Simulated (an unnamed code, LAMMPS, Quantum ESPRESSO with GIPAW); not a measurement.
# Melt-quench, DFT and GIPAW on a model silicate glass, part 2 of 4

LAMMPS, the unnamed code and Quantum ESPRESSO with GIPAW; PBE.

So far: Melt and quench; Relaxation by DFT.

## (3) Field gradients

Nuclei with spin above ½ feel the field gradient, which sets the width and offset of their lines. It is a ground-state property, so one SCF run gives it.

This step: DFT, PBE, plane waves, PAW, scalar-relativistic, field gradients; PAW set soft_1, on the relaxed atoms.

Contents of input.yaml:

```yaml
crystal:
  lattice:
    - [7.98418576, 0.27391812, 0.17398093]
    - [0.27391812, 8.71330993, 0.19246949]
    - [0.17398093, 0.19246949, 8.20185054]
  atoms:
    - { symbol: Si, position: [0.14365151, 0.20471348, 0.40341688] }
    - { symbol: Si, position: [0.67769275, 0.11507912, 0.84757167] }
[... 32 atom lines left out ...]
    - { symbol: O, position: [0.240776, 0.7379134, 0.65697031] }
    - { symbol: O, position: [0.39936333, 0.73430809, 0.94811002] }
    - { symbol: O, position: [0.20780632, 0.21606033, 0.21044287] }
    - { symbol: O, position: [0.81129585, 0.46081739, 0.66522636] }
    - { symbol: O, position: [0.40127919, 0.88569678, 0.20416416] }
    - { symbol: O, position: [0.67594351, 0.58582381, 0.38596887] }
  symmetry: { detect: false }
kpoints:
  mp_grid: { grid: [2, 2, 2] }
scf:
  occupations: { method: fixed }
hamiltonian:
  xc: pbe
  pseudopotentials: { kind: paw, frozen_core: stored, paw: { folder: soft_1 } }
output:
  forces: true
  stress: true
  efg: { quadrupole_moments_barn: { Ca: -0.0408, O: -0.02558 } }
  write_density: true
  write_potential: true
  elf: true
  volumetric_format: npy
```

The run is started by

```console
dft run input.yaml --threads 4 --pin off --max-ram 14336MiB --backend cpu --events-out ev --progress --plain --runs-dir out
```

Log:

```text
[... set-up, SCF cycles and energies left out ...]
--- PAW observables at the nuclei: V_zz in 10²¹ V/m², potentials from the cell's mean, atoms counted from 1 ---
  atom   1  Si V_zz =    +2.902636   η = 0.2335   by run symmetry: not_imposed
            electrostatic potential = -1356.861513 V   contact ρ = none
  atom   2  Si V_zz =    -2.999651   η = 0.4832   by run symmetry: not_imposed
            electrostatic potential = -1356.312823 V   contact ρ = none
  atom   3  Si V_zz =    -3.697317   η = 0.5056   by run symmetry: not_imposed
            electrostatic potential = -1356.380518 V   contact ρ = none
  atom   4  Si V_zz =    -2.267324   η = 0.5011   by run symmetry: not_imposed
            electrostatic potential = -1355.990542 V   contact ρ = none
  atom   5  Si V_zz =    +4.174915   η = 0.7523   by run symmetry: not_imposed
            electrostatic potential = -1356.069005 V   contact ρ = none
  atom   6  Si V_zz =    +4.036375   η = 0.5868   by run symmetry: not_imposed
            electrostatic potential = -1356.729386 V   contact ρ = none
  atom   7  Si V_zz =    -4.086413   η = 0.6675   by run symmetry: not_imposed
            electrostatic potential = -1357.039237 V   contact ρ = none
  atom   8  Si V_zz =    +2.413825   η = 0.9018   by run symmetry: not_imposed
            electrostatic potential = -1356.011331 V   contact ρ = none
  atom   9  Ca V_zz =    +4.646119   η = 0.5461   by run symmetry: not_imposed   C_q = -4.5836 MHz
            electrostatic potential = -2213.616984 V   contact ρ = none
  atom  10  Ca V_zz =    -2.666704   η = 0.8130   by run symmetry: not_imposed   C_q = +2.6308 MHz
            electrostatic potential = -2213.311376 V   contact ρ = none
  atom  11  Ca V_zz =    +5.023386   η = 0.1758   by run symmetry: not_imposed   C_q = -4.9558 MHz
            electrostatic potential = -2213.419339 V   contact ρ = none
  atom  12  Ca V_zz =    +4.269758   η = 0.6675   by run symmetry: not_imposed   C_q = -4.2123 MHz
            electrostatic potential = -2213.765454 V   contact ρ = none
  atom  13  Ca V_zz =    +6.214243   η = 0.2809   by run symmetry: not_imposed   C_q = -6.1306 MHz
            electrostatic potential = -2214.022068 V   contact ρ = none
  atom  14  Ca V_zz =    -5.714513   η = 0.6527   by run symmetry: not_imposed   C_q = +5.6376 MHz
            electrostatic potential = -2212.898959 V   contact ρ = none
  atom  15  Ca V_zz =    -4.495979   η = 0.5478   by run symmetry: not_imposed   C_q = +4.4355 MHz
            electrostatic potential = -2212.374237 V   contact ρ = none
  atom  16  Ca V_zz =    -1.789405   η = 0.7794   by run symmetry: not_imposed   C_q = +1.7653 MHz
            electrostatic potential = -2213.628910 V   contact ρ = none
  atom  17  O  V_zz =    +4.929216   η = 0.1978   by run symmetry: not_imposed   C_q = -3.0488 MHz
            electrostatic potential = -621.652760 V   contact ρ = none
  atom  18  O  V_zz =    +6.882080   η = 0.6575   by run symmetry: not_imposed   C_q = -4.2567 MHz
            electrostatic potential = -621.329031 V   contact ρ = none
  atom  19  O  V_zz =    +4.926476   η = 0.3984   by run symmetry: not_imposed   C_q = -3.0471 MHz
            electrostatic potential = -621.327742 V   contact ρ = none
  atom  20  O  V_zz =    +7.898727   η = 0.6220   by run symmetry: not_imposed   C_q = -4.8855 MHz
            electrostatic potential = -620.617074 V   contact ρ = none
  atom  21  O  V_zz =    +9.527320   η = 0.3587   by run symmetry: not_imposed   C_q = -5.8929 MHz
            electrostatic potential = -620.139855 V   contact ρ = none
  atom  22  O  V_zz =    +6.014677   η = 0.1704   by run symmetry: not_imposed   C_q = -3.7202 MHz
            electrostatic potential = -621.338891 V   contact ρ = none
  atom  23  O  V_zz =    +4.923748   η = 0.7822   by run symmetry: not_imposed   C_q = -3.0454 MHz
            electrostatic potential = -621.401939 V   contact ρ = none
  atom  24  O  V_zz =    +4.856632   η = 0.3971   by run symmetry: not_imposed   C_q = -3.0039 MHz
            electrostatic potential = -621.297335 V   contact ρ = none
  atom  25  O  V_zz =    +8.879878   η = 0.3568   by run symmetry: not_imposed   C_q = -5.4924 MHz
[...]
atom  26  O  V_zz =   +10.321041   η = 0.1694   by run symmetry: not_imposed   C_q = -6.3838 MHz
[...]
atom  27  O  V_zz =    +5.377757   η = 0.4715   by run symmetry: not_imposed   C_q = -3.3263 MHz
[...]
atom  28  O  V_zz =    +4.822580   η = 0.5321   by run symmetry: not_imposed   C_q = -2.9829 MHz
[...]
atom  29  O  V_zz =    +4.559176   η = 0.4715   by run symmetry: not_imposed   C_q = -2.8199 MHz
[...]
atom  30  O  V_zz =    +5.081374   η = 0.7869   by run symmetry: not_imposed   C_q = -3.1429 MHz
[...]
atom  31  O  V_zz =    +4.389188   η = 0.4312   by run symmetry: not_imposed   C_q = -2.7148 MHz
[...]
atom  32  O  V_zz =    +4.911089   η = 0.5564   by run symmetry: not_imposed   C_q = -3.0376 MHz
[...]
atom  33  O  V_zz =    +8.675273   η = 0.3995   by run symmetry: not_imposed   C_q = -5.3658 MHz
            electrostatic potential = -619.704622 V   contact ρ = none
  atom  34  O  V_zz =    +4.443654   η = 0.2718   by run symmetry: not_imposed   C_q = -2.7485 MHz
            electrostatic potential = -620.840018 V   contact ρ = none
  atom  35  O  V_zz =    +4.318582   η = 0.5501   by run symmetry: not_imposed   C_q = -2.6711 MHz
            electrostatic potential = -620.777205 V   contact ρ = none
  atom  36  O  V_zz =    +7.628365   η = 0.6827   by run symmetry: not_imposed   C_q = -4.7183 MHz
            electrostatic potential = -619.992112 V   contact ρ = none
  atom  37  O  V_zz =    +5.342309   η = 0.1874   by run symmetry: not_imposed   C_q = -3.3043 MHz
            electrostatic potential = -621.185562 V   contact ρ = none
  atom  38  O  V_zz =    +9.231483   η = 0.2984   by run symmetry: not_imposed   C_q = -5.7099 MHz
            electrostatic potential = -620.640961 V   contact ρ = none
  atom  39  O  V_zz =    +4.591457   η = 0.1008   by run symmetry: not_imposed   C_q = -2.8399 MHz
            electrostatic potential = -620.981266 V   contact ρ = none
  atom  40  O  V_zz =    +7.734800   η = 0.8094   by run symmetry: not_imposed   C_q = -4.7841 MHz
            electrostatic potential = -619.863518 V   contact ρ = none
--- Band table (eV; the first three rows and the last of 8) ---
[...]
```

Elapsed: 31 s, on 4 threads of Arm Neoverse V1, shared host; peak memory 2.2 GiB.

The largest coupling is 6.4 MHz, on O26 (bridging Si-O-Si).

## (4) Ground state in pw.x

The magnetic response is built on the occupied wave functions of its own program, converged tightly since errors pass straight into the currents. One k-point at (¼, ¼, ¼) stands for the zone, which converges faster than Γ at the same cost.

A patched development version of Quantum ESPRESSO. The PAW files were made with ld1.x from the pslibrary 1.0.0 recipes, with GIPAW reconstruction switched on.

Contents of scf.in:

```
&control
  calculation = 'scf'
  prefix = 'x'
  outdir = './tmp/'
  pseudo_dir = './'
/
&system
  ibrav = 0
  nat = 40
  ntyp = 3
  ecutwfc = 50
  ecutrho = 330
  nbnd = 128
  nosym = .true.
/
&electrons
  conv_thr = 1.0d-09
  mixing_beta = 0.7
  electron_maxstep = 100
/
ATOMIC_SPECIES
  Si 28.085 Si.pbe-n-kjpaw_psl.1.0.0-gipaw.UPF
  Ca 40.078 Ca.pbe-spn-kjpaw_psl.1.0.0-gipaw.UPF
  O 15.999 O.pbe-n-kjpaw_psl.1.0.0-gipaw.UPF
CELL_PARAMETERS angstrom
  7.98418576 0.27391812 0.17398093
  0.27391812 8.71330993 0.19246949
  0.17398093 0.19246949 8.20185054
ATOMIC_POSITIONS crystal
  Si 0.14365151 0.20471348 0.40341688
  Si 0.67769275 0.11507912 0.84757167
  Si 0.38802908 0.65352741 0.76859564
  Si 0.76189050 0.11544600 0.46804486
  Si 0.86297259 0.43264140 0.86162329
  Si 0.26210141 0.81867103 0.08863169
  Si 0.67572619 0.41161590 0.29662758
  Si 0.73676159 0.61937959 0.57401767
  Ca 0.10810936 0.61637330 0.45309029
  Ca 0.48369795 0.13682880 0.16549009
  Ca 0.43316454 0.88862992 0.48121822
  Ca 0.96667656 0.15189596 0.08881853
  Ca 0.27711928 0.26341506 0.72084346
  Ca 0.96486251 0.83167654 0.79984870
  Ca 0.65804198 0.74944092 0.10265723
  Ca 0.24847668 0.45343501 0.07500870
  O 0.13958640 0.36847571 0.48832455
  O 0.83048480 0.60702003 0.92972935
  O 0.87930699 0.74122008 0.56039494
  O 0.65404393 0.28267541 0.45257808
  O 0.95914188 0.11931394 0.39997514
  O 0.05279124 0.35489509 0.88986664
  O 0.47707655 0.12895017 0.87117170
  O 0.17266332 0.67856279 0.19091721
  O 0.76275522 0.06547839 0.66657825
  O 0.75106526 0.27617279 0.90845506
  O 0.12877311 0.93435770 0.99410358
  O 0.66337873 1.00125293 0.36153213
  O 0.37486924 0.47494957 0.80877492
  O 0.50823852 0.41308893 0.19186582
  O 0.26672102 0.09012806 0.51457734
  O 0.85134748 0.37714283 0.20089534
  O 0.56429089 0.69978033 0.66417729
  O 0.75830674 0.97897699 0.97385954
  O 0.24077600 0.73791340 0.65697031
  O 0.39936333 0.73430809 0.94811002
  O 0.20780632 0.21606033 0.21044287
  O 0.81129585 0.46081739 0.66522636
  O 0.40127919 0.88569678 0.20416416
  O 0.67594351 0.58582381 0.38596887
K_POINTS crystal
  1
  0.25 0.25 0.25 1
```

The run is started by

```console
mpirun -np 4 pw.x -in scf.in > scf.out
```

Log:

```text
bravais-lattice index     =            0
     lattice parameter (alat)  =      15.1004  a.u.
     unit-cell volume          =    3842.7405 (a.u.)^3
     number of atoms/cell      =           40
     number of atomic types    =            3
     number of electrons       =       256.00
     number of Kohn-Sham states=          128
     kinetic-energy cutoff     =      50.0000  Ry
     charge density cutoff     =     330.0000  Ry
     scf convergence threshold =      1.0E-09
     mixing beta               =       0.7000
     number of iterations used =            8  plain     mixing
     Exchange-correlation= SLA-PW-PBX-PBC
                           (   1   4   3   4   0   0   0)
[...]
Si                4.00    28.08500     Si( 1.00)
     Ca               10.00    40.07800     Ca( 1.00)
     O                 6.00    15.99900     O ( 1.00)

     No symmetry found
[...]
number of k points=     1
[...]
Dense  grid:   388997 G-vectors     FFT dimensions: (  90,  96,  90)

     Smooth grid:   183461 G-vectors     FFT dimensions: (  72,  75,  72)

     Check: negative core charge=   -0.000003

     Initial potential from superposition of free atoms

     starting charge     255.9567, renormalised to     256.0000
     Starting wfcs are  192 randomized atomic wfcs

     Self-consistent Calculation

     iteration #  1     ecut=    50.00 Ry     beta= 0.70
     Davidson diagonalization with overlap
     ethr =  1.00E-02,  avg # of iterations =  1.0

     total energy              =   -2437.43617324 Ry
     estimated scf accuracy    <      13.70349031 Ry

     iteration #  2     ecut=    50.00 Ry     beta= 0.70
     Davidson diagonalization with overlap
     ethr =  5.35E-03,  avg # of iterations =  6.0

     total energy              =   -2444.56182057 Ry
     estimated scf accuracy    <      13.92714331 Ry

     iteration #  3     ecut=    50.00 Ry     beta= 0.70
     Davidson diagonalization with overlap
     ethr =  5.35E-03,  avg # of iterations =  2.0

     total energy              =   -2442.71683263 Ry
     estimated scf accuracy    <       3.96110327 Ry

     iteration #  4     ecut=    50.00 Ry     beta= 0.70
     Davidson diagonalization with overlap
     ethr =  1.55E-03,  avg # of iterations =  5.0

     total energy              =   -2447.90581694 Ry
     estimated scf accuracy    <       5.28804410 Ry

     iteration #  5     ecut=    50.00 Ry     beta= 0.70
     Davidson diagonalization with overlap
     ethr =  1.55E-03,  avg # of iterations =  1.0

     total energy              =   -2445.79319609 Ry
     estimated scf accuracy    <       4.19021801 Ry

     iteration #  6     ecut=    50.00 Ry     beta= 0.70
     Davidson diagonalization with overlap
     ethr =  1.55E-03,  avg # of iterations =  6.0

     total energy              =   -2446.55720252 Ry
     estimated scf accuracy    <       0.12710828 Ry

[...]
total energy              =   -2446.95508047 Ry
[...]
iteration # 26     ecut=    50.00 Ry     beta= 0.70
     Davidson diagonalization with overlap
     ethr =  1.85E-11,  avg # of iterations =  7.0

     total energy              =   -2446.95508052 Ry
     estimated scf accuracy    <          7.0E-09 Ry

     iteration # 27     ecut=    50.00 Ry     beta= 0.70
     Davidson diagonalization with overlap
     ethr =  2.74E-12,  avg # of iterations =  9.0

     total energy              =   -2446.95508053 Ry
     estimated scf accuracy    <          5.6E-09 Ry

     iteration # 28     ecut=    50.00 Ry     beta= 0.70
     Davidson diagonalization with overlap
     ethr =  2.19E-12,  avg # of iterations =  4.0

     End of self-consistent calculation
     [one-electron energies left out]

!    total energy              =   -2446.95508053 Ry
     total all-electron energy =    -19144.215424 Ry
     estimated scf accuracy    <          4.7E-10 Ry

     The total energy is the sum of the following terms:
     one-electron contribution =    -599.87160787 Ry
     hartree contribution      =     434.66267314 Ry
     xc contribution           =    -329.80218894 Ry
     ewald contribution        =    -957.59111442 Ry
     one-center paw contrib.   =    -994.35284244 Ry

     convergence has been achieved in  28 iterations
[...]
JOB DONE.
```

[end of part 2 of 4]

[Banner, clock, file and message-heading lines were taken out of the pw.x and gipaw.x logs.]

[Logs are printed without paths, hosts, clocks, repeated set-up lines and the standing remarks that a program may print on its own settings, such as how far it seeks lower states.]

[Hosts, paths, dates, database ids (printed as entryN), source tags and the programs' standing remarks are cut or masked in the printed files.]

[Where a shifted k mesh is named, it is that of the shielding runs; field gradients and relaxations by the unnamed code can have run on the unshifted mesh.]

[This study's Quantum ESPRESSO runs used a patched development version (8.0dev).]
